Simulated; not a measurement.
# armchair germanene nanoribbon (N = 3, Cl edges): bands by functional and under strain, part 2 of 3

Wanted: the relaxed geometry and the bands of the armchair germanene nanoribbon (N = 3, Cl edges).

DFT PBE, plane waves, PAW; relaxation of a wire's period (the session's first sound run).

So far. Step 2 (Relaxation of atoms and period): The cell's length comes to 7.401 Å with spin left out.

## (3) The wire at its relaxed period

This step: DFT PBE, plane waves, PAW; channels and complex bands of a perfect wire.

At the relaxed period the Bloch states of the perfect wire are found at each energy: those that move forward count the open channels, and those that decay describe how a disturbance dies away inside the wire itself. An energy step of 0.035 eV is under the 0.039 eV that the program asks for its thermal average at 300 K.

Input file input.yaml:

```yaml
crystal:
  lattice:
    - [14.933, 0.0, 0.0]
    - [0.0, 7.67, 0.0]
    - [0.0, 0.0, 7.4011210913]
  atoms:
    - { symbol: Ge, position: [0.37829289, 0.567873342, 0.015184972] }
    - { symbol: Ge, position: [0.621693228, 0.567873342, 0.015184972] }
    - { symbol: Ge, position: [0.37829289, 0.432126658, 0.318148361] }
    - { symbol: Ge, position: [0.621693228, 0.432126658, 0.318148361] }
    - { symbol: Cl, position: [0.243919744, 0.454361139, 0.430676122] }
    - { symbol: Cl, position: [0.756066374, 0.454361139, 0.430676122] }
    - { symbol: Ge, position: [0.499993059, 0.553069317, 0.50676884] }
    - { symbol: Ge, position: [0.499993059, 0.446930683, 0.826564493] }
    - { symbol: Cl, position: [0.243919744, 0.545638861, 0.902657211] }
    - { symbol: Cl, position: [0.756066374, 0.545638861, 0.902657211] }
kpoints:
  mp_grid: { grid: [1, 1, 11] }
  band_path: { path: ["Γ", Z], npoints: 50 }
scf:
  occupations: { method: fermi_dirac, width: 0.05 }
hamiltonian:
  xc: pbe
output:
  transmission:
    e_range: [-2, 2]
    de: 0.035
    kmesh: [1, 1]
    reduced_basis: true
    leads: [[0, 0]]
  dos: { e_range: [-5, 4] }
  write_potential: true
  write_density: true
  volumetric_format: npy
  elf: true
```

Run with:

```
$ dft run input.yaml --threads 8 --pin off --max-ram 16384MiB --backend cpu --events-out ev --progress --plain --runs-dir out
```

Numbers of over 12 decimals in the logs are rounded to 6 here.

Log:

```text
[...]
Crystal: 10 atoms, lattice volume = 847.696 Å³
Basis set: ecut = 420 eV, 16581 PW (Γ)
Bands: 68, of which v1, the nominal top of the filled ones, is band 56 counted from 1 (55 counted from 0)
Symmetry: 4 space group operations
[...]
k-points: 6 of 11
[...]
SCF iter   1: F=—  HF=-30089.069968 eV  |F-HF|=—  |Δ(HF+E_count)|=         —  Δρ=1.78e-3  dr2=5.28e-2  ethr=1.77e-3  ⟨swp⟩=6.8  Hψ=1631  notcnv=0  defer=6
[...]
SCF iter   8: F=-30089.064157 eV  HF=-30089.064157 eV  |F-HF|=5.18e-8  |Δ(HF+E_count)|=   1.78e-7  Δρ=1.28e-6  dr2=1.48e-8  ethr=8.93e-11  ⟨swp⟩=11.2  Hψ=1280  notcnv=0
SCF 1 converged in 8 iterations: F = -30089.064157 eV  dr2 = 1.48e-8
[...]
NSCF: frozen V_eff on 51 k-points
transmission: 10 of 60 steps passed
transmission: 20 of 60 steps passed
[...]
transmission: 60 of 60 steps passed
WARN: The output density's exchange-correlation potential varies sharply where the density is thin. Do not read a vacuum level from v_tot or v_xc, or from such a field of the output density. On a cell that repeats whose density bears no net charge and no dipole along the vacuum's axis use v_es (v_loc + v_h of the components); under efield.dipole_correction with no amplitude use v_es + v_field, which holds any externa [...]
Second SCF, for the conductance: iteration 1, dr2 1.177e-6 eV
Second SCF, for the conductance: iteration 2, dr2 2.392e-7 eV
Second SCF, for the conductance: iteration 3, dr2 3.954e-8 eV
transmission: 10 of 60 steps passed
transmission: 20 of 60 steps passed
[...]
transmission: 60 of 60 steps passed
SCF converged after 8 iterations
Free energy (F): -30089.064157 eV
[...]
Internal energy: -30089.062961 eV  (E = F + TS)
E sigma→0 (E₀):  -30089.063559 eV
Entropy (-TS):   -0.001196 eV (-0.120 meV/atom)
Fermi energy:    -2.222381 eV
[...]
--- Band table (eV; the first three rows and the last of 6) ---
  k-point 0: bands = [... 52 lower, -3.7568, -3.3943, -2.6863, -2.5342, -1.9822, -0.9357, -0.8431, -0.3777, ... 8 higher]
  k-point 1: bands = [... 52 lower, -3.7091, -3.4458, -2.7939, -2.5388, -1.8579, -0.9417, -0.8234, -0.3580, ... 8 higher]
  k-point 2: bands = [... 52 lower, -3.5810, -3.5649, -3.0048, -2.5565, -1.6003, -0.9551, -0.7644, -0.3192, ... 8 higher]
  k-point 5: bands = [... 52 lower, -3.6803, -3.5711, -3.0169, -2.7821, -0.9535, -0.8453, -0.6534, -0.1824, ... 8 higher]
--- Transmission ---
  basis      : 993 plane waves across, 10 finite elements along
  points     : 1, standing for a mesh of 1 x 1
  filling    : by a second SCF (3 iterations) under fermi_dirac of width 0.025852 eV on a mesh of 1 x 1 x 21, whose Fermi level is -2.238059 eV
  energies   : 115 from -2.000000 to 1.990000 eV about the Fermi level, 0.035000 eV apart; the leads are filled to 0.000000 eV, and channels, transmission and decay are at -0.005000 eV
  crystal 0  : Ge6Cl4, at the sites [0, 0], period 7.4011 Å: whole cells are its period
    offset         : up to 0.0000 Å between an atom of the period and one for which it stands
    filled         : 0.1 meV over the level at which it is neutral
    channels       : 0.000000e0 a spin
    conductance    : 4.1658e9 S/m² at 300 K; may be off by some 0.4 % by where its bands' edges are placed, 0.2 % from the distance to neutral
    slowest decay  : 0.0835 /Å at (0.0000, 0.0000)
```

It took 97 s on 8 threads of AMD EPYC 9R45, shared host; peak memory 3.1 GiB; 9.3 min of CPU time.

In the SCF lines HF is the Harris–Foulkes energy and dr2 the Hartree energy of the density residual, in eV; the loop may stop once dr2 is under the threshold and the program's other checks hold. Hψ counts applications of the Hamiltonian.

This step gave:

- energy at zero smearing: -30089.0636 eV
- channels at the energy nearest the Fermi level, one spin: 0
- conductance of the lead as this run defines it: 6.16e-5 G₀
- slowest decay in the lead at the energy nearest the Fermi level: 0.0835 Å⁻¹
- band gap: 0.5519 eV

Open channels of the lead, one spin against energy, zero at the Fermi level:

| energy (eV) | open channels of the lead, one spin |
| --- | --- |
| -1.615 | 0 |
| -1.510 | 1 |
| -1.405 | 2 |
| -1.300 | 3 |
| -1.195 | 3 |
| -1.090 | 2 |
| -0.985 | 2 |
| -0.915 | 2 |
| -0.810 | 2 |
| -0.705 | 1 |
| -0.600 | 1 |
| -0.495 | 2 |
| -0.390 | 1 |
| -0.285 | 0 |
| -0.215 | 0 |
| -0.110 | 0 |
| -0.005 | 0 |
| 0.100 | 0 |
| 0.205 | 0 |
| 0.310 | 1 |
| 0.415 | 1 |
| 0.485 | 1 |
| 0.590 | 1 |
| 0.695 | 1 |
| 0.800 | 1 |
| 0.905 | 1 |
| 1.010 | 1 |
| 1.115 | 1 |
| 1.185 | 1 |
| 1.290 | 2 |
| 1.395 | 2 |
| 1.500 | 1 |
| 1.605 | 2 |
| 1.710 | 0 |
| 1.815 | 0 |
| 1.885 | 1 |

The slowest values at each energy, most degenerate partners merged, listed up to 1.5 1/Å. Im kz of the slowest decaying states against energy, zero at the Fermi level:

| energy (eV) | decay 1 (Å⁻¹) | decay 2 (Å⁻¹) | decay 3 (Å⁻¹) | decay 4 (Å⁻¹) |
| --- | --- | --- | --- | --- |
| -2.000 | 0.165 | 0.204 | 0.233 | 0.312 |
| -1.790 | 0.159 | 0.194 | 0.263 | 0.346 |
| -1.615 | 0.104 | 0.135 | 0.297 | 0.375 |
| -1.405 | 0.00885 | 0.326 | 0.405 | 0.581 |
| -1.195 | 0.347 | 0.431 | 0.570 | 0.720 |
| -0.985 | 0.125 | 0.360 | 0.457 | 0.542 |
| -0.810 | 0.167 | 0.368 | 0.491 | 0.723 |
| -0.600 | 0.0256 | 0.197 | 0.373 | 0.470 |
| -0.390 | 0.0496 | 0.218 | 0.373 | 0.426 |
| -0.215 | 0.0830 | 0.231 | 0.256 | 0.370 |
| -0.005 | 0.0835 | 0.243 | 0.310 | 0.362 |
| 0.205 | 0.0440 | 0.252 | 0.328 | 0.348 |
| 0.415 | 0.262 | 0.324 | 0.331 | 0.489 |
| 0.590 | 0.283 | 0.324 | 0.490 | 0.703 |
| 0.800 | 0.266 | 0.304 | 0.489 | 0.687 |
| 1.010 | 0.239 | 0.266 | 0.485 | 0.648 |
| 1.185 | 0.195 | 0.205 | 0.481 | 0.605 |
| 1.395 | 0.164 | 0.177 | 0.230 | 0.474 |
| 1.605 | 0.168 | 0.186 | 0.334 | 0.465 |
| 1.815 | 0.0979 | 0.129 | 0.180 | 0.375 |

The electronic bands at the labelled points (eV, zero at the Fermi level):

| point | band 53 | band 54 | band 55 | band 56 | band 57 | band 58 | band 59 | band 60 |
| --- | --- | --- | --- | --- | --- | --- | --- | --- |
| Γ | -1.53 | -1.17 | -0.46 | -0.31 | 0.24 | 1.29 | 1.38 | 1.84 |
| halfway | -1.43 | -1.23 | -0.95 | -0.36 | 0.84 | 1.26 | 1.52 | 1.93 |
| Z | -1.43 | -1.40 | -0.75 | -0.59 | 1.27 | 1.42 | 1.55 | 2.05 |

Electrostatic potential energy in the ca plane at fractional y = 0.432, with atoms of Ge and Cl within 0.2 Å of it. With pseudopotentials it is smooth inside the atoms' cores, unlike the true potential.

Values in eV, 13 rows by 16 columns, each cell a mean:
```
  4   4   4   4   4   4   4   4   3   3   3   3   3   4   4   4
  4   4   4   4   4   3   3   3   3   3   3   3   3   3   3   3
  2   3   4   3   2  -7 -22 -24 -11   1   3   3   3   0  -2  -1
  0   2   2   1  -2 -15 -31 -31 -16   0   3   3   2  -1  -5  -3
 -6  -4  -3 -15 -31 -35 -27  -8   0   2   3   3   2   1  -1  -4
 -4  -2  -2  -8 -20 -23 -16  -6  -3  -1   0  -3  -9 -13  -9  -5
 -1   0   1   0  -1  -2  -4  -9 -12  -7  -3 -14 -34 -39 -32 -11
 -5  -3  -2 -12 -26 -29 -21  -7  -2   0   1  -1  -5  -7  -5  -4
 -5  -3  -2 -11 -26 -30 -23  -8   0   2   3   3   2   1  -1  -3
  1   2   2   2  -1 -17 -37 -37 -20   0   3   3   2  -2  -7  -4
  3   4   4   4   3  -3 -14 -16  -6   2   3   3   3   1   0   1
  4   4   4   4   4   4   3   3   3   3   3   3   3   3   3   3
  4   4   4   4   4   4   4   4   4   3   3   3   4   4   4   4
```
Columns run along c (7.4 Å; values clipped at the 3rd and 97th percentile), rows up along a (14.9 Å). Atoms in or near the plane, at fractional coordinates: Ge at (0.32, 0.38), Ge at (0.32, 0.62), Cl at (0.43, 0.24), Cl at (0.43, 0.76), Ge at (0.83, 0.50).

ELF in the ca plane at fractional y = 0.432, with atoms of Ge and Cl within 0.2 Å of it. It is the smooth field of the valence electrons, not physical close to the nuclei.

Ten even steps from '_' (0.00) to '@' (0.89), each cell a mean:
```
__________________________________________
__________________________________________
____________..........____________________
--..______::++******++--::______..--======
##==..__..++%%@@@@@@@@%%**::__..++##%%%%%%
%%++..__..**@@@@##**@@@@%%--__::##@@@@@@@@
**--____..--##%%%%##@@@@%%--__..**%%@@%%%%
--::--====----==******++--______::--======
--==**##++::____::----..__________..::----
====++##++--....--++**==::....::==++****++
++--::--======++**##**======++++====++**##
==..______..::--==------==****==..__..--++
==::____..::--==++==----==****==::..::==++
++----==++======**##**==----==++++++**####
--==**##++::____::==++--..____..::==++++==
::--++##++--....::----..__________..::::::
--::..::::--==**##%%%%##++..____--++****++
##==____..==%%@@##**@@@@%%--__::##@@@@@@@@
%%++..__..**@@@@%%##@@@@%%--__..##@@@@@@@@
**--______++##@@@@%%%%##==..____--**######
::..______..--======--::..________..::----
__________________________________________
__________________________________________
__________________________________________
```
Columns run along c (7.4 Å), rows up along a (14.9 Å). Atoms in or near the plane, at fractional coordinates: Ge at (0.32, 0.38), Ge at (0.32, 0.62), Cl at (0.43, 0.24), Cl at (0.43, 0.76), Ge at (0.83, 0.50).

Valence density in the ca plane at fractional y = 0.432, with atoms of Ge and Cl within 0.2 Å of it. It is the smooth field of the valence electrons, not physical close to the nuclei.

Values in e/Å³, 13 rows by 16 columns, each cell a mean:
```
 0  0  0  0  0  0  0  0  0  0  0  0  0  0  0  0
 0  0  0  0  0  0  0  0  0  0  0  0  0  0  0  0
 0  0  0  0  0  1  1  1  1  0  0  0  0  0  0  0
 0  0  0  0  0  1  1  1  1  0  0  0  0  0  1  0
 0  0  0  1  7 16  2  0  0  0  0  0  0  0  0  0
 0  0  0  0  2  4  1  0  0  0  0  0  0  1  0  0
 0  0  0  0  0  0  0  0  0  0  0  1  5 18  4  0
 0  0  0  0  4 10  2  0  0  0  0  0  0  0  0  0
 0  0  0  0  4 10  2  0  0  0  0  0  0  0  0  0
 0  0  0  0  0  1  1  1  1  0  0  0  0  0  1  0
 0  0  0  0  0  0  1  1  0  0  0  0  0  0  0  0
 0  0  0  0  0  0  0  0  0  0  0  0  0  0  0  0
 0  0  0  0  0  0  0  0  0  0  0  0  0  0  0  0
```
Columns run along c (7.4 Å), rows up along a (14.9 Å). Atoms in or near the plane, at fractional coordinates: Ge at (0.32, 0.38), Ge at (0.32, 0.62), Cl at (0.43, 0.24), Cl at (0.43, 0.76), Ge at (0.83, 0.50).

By hand: a barrier of this wire, of length L, would pass T ∝ exp(−2κL) at this energy; with κ = 0.0835 Å⁻¹ one decade takes ln 10 / (2κ) = 13.8 Å.

At the computed energy nearest the Fermi level there are 0 channels a spin, and the thermal average gives 6.2e-5 G₀; the gap is 0.55 eV.

## (4) Another level of theory, level LDA, cutoff 420 eV

This step: DFT LDA, plane waves, PAW; bands of a perfect wire at the PBE geometry.

The atoms stay at the PBE geometry and the functional changes. At fixed atoms LDA and the gradient-corrected functionals usually give like bands; this run checks that. Against the first PBE run of this kind, the mesh along the wire has 9 points against 11.

input.yaml: that of step 3 with these lines changed.

```diff
@@ -17,3 +17,3 @@
 kpoints:
-  mp_grid: { grid: [1, 1, 11] }
+  mp_grid: { grid: [1, 1, 9] }
   band_path: { path: ["Γ", Z], npoints: 50 }
@@ -22,14 +22,2 @@
 hamiltonian:
-  xc: pbe
-output:
-  transmission:
-    e_range: [-2, 2]
-    de: 0.035
-    kmesh: [1, 1]
-    reduced_basis: true
-    leads: [[0, 0]]
-  dos: { e_range: [-5, 4] }
-  write_potential: true
-  write_density: true
-  volumetric_format: npy
-  elf: true
+  xc: lda
```

Log:

```text
[...]
Crystal: 10 atoms, lattice volume = 847.696 Å³
Basis set: ecut = 420 eV, 16581 PW (Γ)
Bands: 68, of which v1, the nominal top of the filled ones, is band 56 counted from 1 (55 counted from 0)
Symmetry: 4 space group operations
[...]
k-points: 5 of 9
[...]
SCF iter   1: F=—  HF=-29469.843247 eV  |F-HF|=—  |Δ(HF+E_count)|=         —  Δρ=3.32e-3  dr2=1.75e-1  ethr=1.77e-3  ⟨swp⟩=6.8  Hψ=1346  notcnv=0  defer=5
[...]
SCF iter   8: F=-29469.808275 eV  HF=-29469.808275 eV  |F-HF|=4.40e-8  |Δ(HF+E_count)|=   7.40e-7  Δρ=1.61e-6  dr2=1.88e-8  ethr=8.93e-11  ⟨swp⟩=11.0  Hψ=1023  notcnv=0
SCF 1 converged in 8 iterations: F = -29469.808275 eV  dr2 = 1.88e-8
[...]
SCF converged after 8 iterations
Free energy (F): -29469.808275 eV
[...]
Internal energy: -29469.806808 eV  (E = F + TS)
E sigma→0 (E₀):  -29469.807542 eV
Entropy (-TS):   -0.001467 eV (-0.147 meV/atom)
Fermi energy:    -2.451772 eV
[...]
--- Band table (eV; the first three rows and the last of 5) ---
  k-point 0: bands = [... 52 lower, -3.9659, -3.6120, -2.9107, -2.7516, -2.2188, -1.1764, -1.1698, -0.5924, ... 8 higher]
  k-point 1: bands = [... 52 lower, -3.8963, -3.6848, -3.0614, -2.7585, -2.0429, -1.1856, -1.1327, -0.5684, ... 8 higher]
  k-point 2: bands = [... 52 lower, -3.8321, -3.7167, -3.3262, -2.7875, -1.7101, -1.2031, -1.0298, -0.5326, ... 8 higher]
  k-point 4: bands = [... 52 lower, -3.9016, -3.7739, -3.2404, -2.9912, -1.1967, -1.1061, -0.8871, -0.4648, ... 8 higher]
```

Run time: 4.2 s. Hardware: 8 threads; peak memory 3 GiB.

Numbers from this step:

```
energy at zero smearing : -29469.8075 eV
band gap                : 0.5328 eV
```

Electronic bands along the path, in eV, zero at the Fermi level:

| point | band 53 | band 54 | band 55 | band 56 | band 57 | band 58 | band 59 | band 60 |
| --- | --- | --- | --- | --- | --- | --- | --- | --- |
| Γ | -1.51 | -1.16 | -0.46 | -0.30 | 0.23 | 1.28 | 1.28 | 1.86 |
| halfway | -1.41 | -1.21 | -0.94 | -0.35 | 0.83 | 1.25 | 1.45 | 1.93 |
| Z | -1.41 | -1.38 | -0.72 | -0.59 | 1.26 | 1.40 | 1.55 | 2.00 |

The gap is 0.533 eV, against 0.552 eV under PBE at the relaxed period.

## (5) Levels at the same atoms, level PBEsol, cutoff 420 eV

This step: DFT PBEsol, plane waves, PAW; bands of a perfect wire at the PBE geometry.

The atoms stay at the PBE geometry and the functional changes. At fixed atoms LDA and the gradient-corrected functionals usually give like bands; this run checks that. Against the first PBE run of this kind, the mesh along the wire has 9 points against 11.

input.yaml: that of step 4 with these lines changed.

```diff
@@ -22,2 +22,2 @@
 hamiltonian:
-  xc: lda
+  xc: pbesol
```

Log:

```text
[...]
Crystal: 10 atoms, lattice volume = 847.696 Å³
Basis set: ecut = 420 eV, 16581 PW (Γ)
Bands: 68, of which v1, the nominal top of the filled ones, is band 56 counted from 1 (55 counted from 0)
Symmetry: 4 space group operations
[...]
k-points: 5 of 9
[...]
--- Band table (eV; the first three rows and the last of 5) ---
  k-point 0: bands = [... 52 lower, -3.8001, -3.4382, -2.7309, -2.5747, -2.0291, -0.9797, -0.9202, -0.3841, ... 8 higher]
  k-point 1: bands = [... 52 lower, -3.7293, -3.5125, -2.8820, -2.5818, -1.8530, -0.9885, -0.8911, -0.3582, ... 8 higher]
  k-point 2: bands = [... 52 lower, -3.6631, -3.5472, -3.1486, -2.6110, -1.5186, -1.0052, -0.8039, -0.3212, ... 8 higher]
  k-point 4: bands = [... 52 lower, -3.7322, -3.6015, -3.0712, -2.8110, -0.9982, -0.9085, -0.6879, -0.2602, ... 8 higher]
[key lines of the parts left out:]
SCF converged after 8 iterations
Free energy (F): -29764.523690 eV
Fermi energy:    -2.268563 eV
```

The job ended after 4.3 s (8 threads; peak memory 3 GiB).

The electronic bands at the labelled points (eV, zero at the Fermi level):

| point | band 53 | band 54 | band 55 | band 56 | band 57 | band 58 | band 59 | band 60 |
| --- | --- | --- | --- | --- | --- | --- | --- | --- |
| Γ | -1.53 | -1.17 | -0.46 | -0.31 | 0.24 | 1.29 | 1.35 | 1.88 |
| halfway | -1.43 | -1.22 | -0.95 | -0.36 | 0.84 | 1.26 | 1.49 | 1.95 |
| Z | -1.42 | -1.39 | -0.74 | -0.59 | 1.27 | 1.42 | 1.56 | 2.02 |

The gap is 0.546 eV, against 0.552 eV under PBE at the relaxed period.

## (6) Levels at the same atoms, level r2SCAN, cutoff 500 eV

This step: DFT r2SCAN, plane waves, PAW; bands of a perfect wire at the PBE geometry.

The atoms stay at the PBE geometry and the functional changes. r2SCAN also reads the kinetic-energy density; it often gives larger moments and wider gaps than PBE, at a higher cost. Against the first PBE run of this kind, the cutoff is 500 eV against 420 and the mesh along the wire has 9 points against 11.

input.yaml: that of step 5 with these lines changed.

```diff
@@ -22,2 +22,2 @@
 hamiltonian:
-  xc: pbesol
+  xc: r2scan
```

Log:

```text
[...]
Crystal: 10 atoms, lattice volume = 847.696 Å³
Basis set: ecut = 500 eV, 21519 PW (Γ), exchange–correlation on 480×240×216 points (64 copies of the dense FFT grid, shifted against one another)
Bands: 68, of which v1, the nominal top of the filled ones, is band 56 counted from 1 (55 counted from 0)
Symmetry: 4 space group operations
[...]
k-points: 5 of 9
[...]
--- Band table (eV; the first three rows and the last of 5) ---
  k-point 0: bands = [... 52 lower, -4.0719, -3.6744, -2.9015, -2.7625, -2.1384, -1.0266, -0.7254, -0.3041, ... 8 higher]
  k-point 1: bands = [... 52 lower, -3.9963, -3.7524, -3.0607, -2.7709, -1.9531, -1.0348, -0.7035, -0.2760, ... 8 higher]
  k-point 2: bands = [... 52 lower, -3.9104, -3.8033, -3.3444, -2.8039, -1.5977, -1.0499, -0.6417, -0.2294, ... 8 higher]
  k-point 4: bands = [... 52 lower, -3.9741, -3.8312, -3.3142, -3.0076, -1.0417, -0.9141, -0.6757, -0.0998, ... 8 higher]
[key lines of the parts left out:]
SCF converged after 8 iterations
Free energy (F): -30152.523301 eV
Fermi energy:    -2.417993 eV
```

It took 8.2 s on 8 threads; peak memory 4.8 GiB; 63 s of CPU time.

The gap is 0.624 eV, against 0.552 eV under PBE at the relaxed period.

## (7) Levels at the same atoms, level HSE06, cutoff 420 eV

This step: DFT HSE06, plane waves, PAW; levels of a perfect wire at the PBE geometry.

The atoms stay at the PBE geometry and the functional changes. HSE06 mixes in a quarter of short-range exact exchange, which removes part of the self-interaction that closes gaps; it is dear, so the mesh is thinner and no path is run. Against the first PBE run of this kind, the mesh along the wire has 5 points against 11.

input.yaml: that of step 6 with these lines changed.

```diff
@@ -17,4 +17,3 @@
 kpoints:
-  mp_grid: { grid: [1, 1, 9] }
-  band_path: { path: ["Γ", Z], npoints: 50 }
+  mp_grid: { grid: [1, 1, 5] }
 scf:
@@ -22,2 +21,2 @@
 hamiltonian:
-  xc: r2scan
+  xc: hse06
```

Log:

```text
exact exchange: scf.exx.singularity resolves to wigner_seitz, which cuts the screened interaction at the faces of the exchange supercell's Wigner-Seitz cell, so that each pair interacts once, at the shortest of its separations (the periodic images that this leaves out come, for a point-like exchange hole, to about 0.023 eV on a filled level). The cut falls within the interaction's reach, and what an exchange supercel [...]
[...]
Crystal: 10 atoms, lattice volume = 847.696 Å³
[...]
E sigma→0 (E₀):  -30096.123332 eV
Entropy (-TS):   -0.000088 eV (-0.009 meV/atom)
Fermi energy:    -2.438306 eV
[...]
--- Band table (eV) ---
  k-point 0: bands = [... 52 lower, -4.4283, -3.9413, -2.9837, -2.8953, -2.0170, -0.8041]
  k-point 1: bands = [... 52 lower, -4.1815, -4.1646, -3.4151, -2.9383, -1.5087, -0.8279]
  k-point 2: bands = [... 52 lower, -4.2755, -3.9643, -3.7001, -3.1174, -0.8299, -0.8029]
  guard bands above this table: 10 of the run's 68 bands. The solve was not asked for them (output.publish_guard_bands: true or output.eigenvalues: true publishes all)
[key lines of the parts left out:]
Free energy (F): -30096.123376 eV
```

Elapsed: 25 s, on 8 threads; peak memory 8.3 GiB.

The gap is 0.878 eV, against 0.552 eV under PBE at the relaxed period.

## (8) The series together

Times are for 8 threads of AMD EPYC 9R45, shared host. The runs compared:

| no. | level | band gap (eV) | time | memory (GiB) |
| --- | --- | --- | --- | --- |
| 1 | LDA | 0.5328 | 4.2 s | 3.0 |
| 2 | PBEsol | 0.5456 | 4.3 s | 3.0 |
| 3 | r2SCAN | 0.6241 | 8.2 s | 4.8 |
| 4 | HSE06 | 0.8783 | 25 s | 8.3 |

(Part 2 of 3 ends here.)

[Logs are printed without paths, hosts, clocks, repeated set-up lines and the standing remarks that a program may print on its own settings, such as how far it seeks lower states.]

[Hosts, paths, dates, database ids (printed as entryN), source tags and the programs' standing remarks are cut or masked in the printed files.]
